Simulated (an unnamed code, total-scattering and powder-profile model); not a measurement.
**Cell from a noisy scan: Ba2MgAl2Sn2**

Simulated profile: kinematic lines, pseudo-Voigt shape with a Gaussian part from the instrument and a Lorentzian part 0.9λ/(D cos θ) + 4ε tan θ from the sample; no absorption or asymmetry.

Set-up: Cu Kα1+Kα2 X-rays, λ = 1.5406 Å (Kα1); 5° to 45° in steps of 0.01°; instrument width H² = U tan²θ + V tan θ + W with U = 0.00629, V = -0.00332, W = 0.0104 deg²; strongest peak 100000 counts, Poisson noise, background 1 % of it at low angle. The phase is pure Ba2MgAl2Sn2. The structure is made up (other elements in a known structure type) and was relaxed with DFT (PBE) in that symmetry; it need not be stable. Peaks picked from the smoothed scan:

```tsv
2θ (°)	height	FWHM (°)
8.725	46.0	0.196
17.504	51.5	0.206
18.033	7.4	0.138
21.918	3.0	0.210
23.526	3.0	0.212
26.292	100.0	0.255
27.738	56.6	0.228
28.182	52.5	0.180
29.476	25.5	0.221
31.744	61.9	0.234
35.405	34.7	0.246
36.750	15.0	0.242
37.572	37.6	0.253
39.494	25.2	0.402
40.519	2.4	0.200
43.500	8.0	0.257
43.969	5.0	0.176
44.836	16.5	0.264
```

Picked widths are read at half the prominence, so those of peaks with close neighbours or at the end of the range are artefacts. Each line has a Kα2 partner, which isn't picked apart here.

**Task.** Index the well-separated peaks and refine the cell.

On orthorhombic axes (1/d² = h²/a² + k²/b² + l²/c²) the peaks free of neighbours at other d are 8.725° = 002, 17.504° = 004, 18.033° = 011, 21.918° = 013, 23.526° = 103, 29.476° = 105, 31.744° = 114, 37.572° = 116, 40.519° = 202. Least squares on the picked positions gives a = 4.5604 Å, b = 5.0669 Å, c = 20.2507 Å, r.m.s. 0.0021° in 2θ. The other picked peaks are weak, overlap or lie at the end of the range, and are left out of the fit. Where Kα1 and Kα2 aren't resolved the maximum lies above the Kα1 position, which biases the cell low.

The simulation used a = 4.5621 Å, b = 5.0693 Å, c = 20.2661 Å in Immm, with crystallites of 60 nm and microstrain 0.0002; 28 lines above 0.2 % of the strongest lie in the range and 18 maxima were picked. The fitted edges miss the true ones by up to 0.0154 Å.

All indices obey h+k+l=2n, so the lattice is body-centred (I). The space group sets no further condition on zones or rows. Absences alone leave I222, I2_12_12_1, I2mm, Im2m, Imm2 and Immm; intensities must choose among them.

Measured cost: 60 s on 4 threads of Intel Xeon Platinum 8375C at 2.90GHz (Ice Lake), shared host (unnamed code, cell relaxation, PBE, Ba2MgAl2Sn2, 7 atoms, k-mesh 8×8×8, cutoff 420 eV).

[Logs are printed without paths, hosts, clocks, repeated set-up lines and the standing remarks that a program may print on its own settings, such as how far it seeks lower states.]

[A formula made up here can match a known compound.]
